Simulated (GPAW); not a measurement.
## S K ELNES/XANES of S on a P site in BP monolayer from DFT

The cell holds 14 atoms: 7 B, 1 S and 6 P. Cell: a = 8.493 Å, b = 8.493 Å, c = 10.400 Å, α = 90.0°, β = 90.0°, γ = 120.0°. It derives from BP. S on a P site, neutral, in a 14-site supercell of BP monolayer, atoms relaxed. Vacuum lies along c.

* method: X-ray absorption from dipole matrix elements to empty bands, plane-wave PAW PBE (and 2 further levels or steps)
* program: GPAW 26.7.0
* settings of one run: absorber element S, edge K, core hole XCH, cutoff 400 eV, 3×3×1 k-mesh, smearing width 0.1 eV, collinear spin, charge keyword -1 e, hole distance 8.493 Å, k mesh spectrum 4×4×1, empty bands 182, core width tabulated 0.59 eV, starting moments on S, summing to 0.5 μB
* cost: 7 runs, 23 min in all on 4 MPI ranks of Arm Neoverse V1, shared host (the runs of this entry)
* absorber and edge: S K, atom 8 of the ground-state input (counted from 1)
* surroundings: 3 B at 1.85 Å (trigonal planar; the defect atom itself)
* highest intensity below 16 eV: 1.4 eV above the zero, height 2.42
* photon energy of the zero (spin-polarised hole, raw): 2468.8 eV (uncertain by a few eV)

The S K edge of atom 8, with 3 B at 1.85 Å (trigonal planar; the defect atom itself), has its highest intensity of the first 16 eV at 1.4 eV above the zero, near 2470 eV in photon energy (uncertain by a few eV), 2.4 times the mean level of the first 20 eV (Gaussian full width 0.9 eV up to 4 eV, rising linearly to 3.5 eV at 25 eV). The B K spectra of the 2 sites differ in shape by up to 14 % r.m.s. after the best shift, and their zeros spread over 0.32 eV.

[Hosts, paths, dates, database ids (printed as entryN), source tags and the programs' standing remarks are cut or masked in the printed files.]

[Lists of maxima count a maximum above −3 eV only where it reaches 4 % of the highest in the window and stands out from its surroundings by 2 % of it (1.5 % where it reaches 55 %); shoulders and weaker maxima are passed over, and of the rest the first, up to two pre-edge ones and the few strongest are named.]
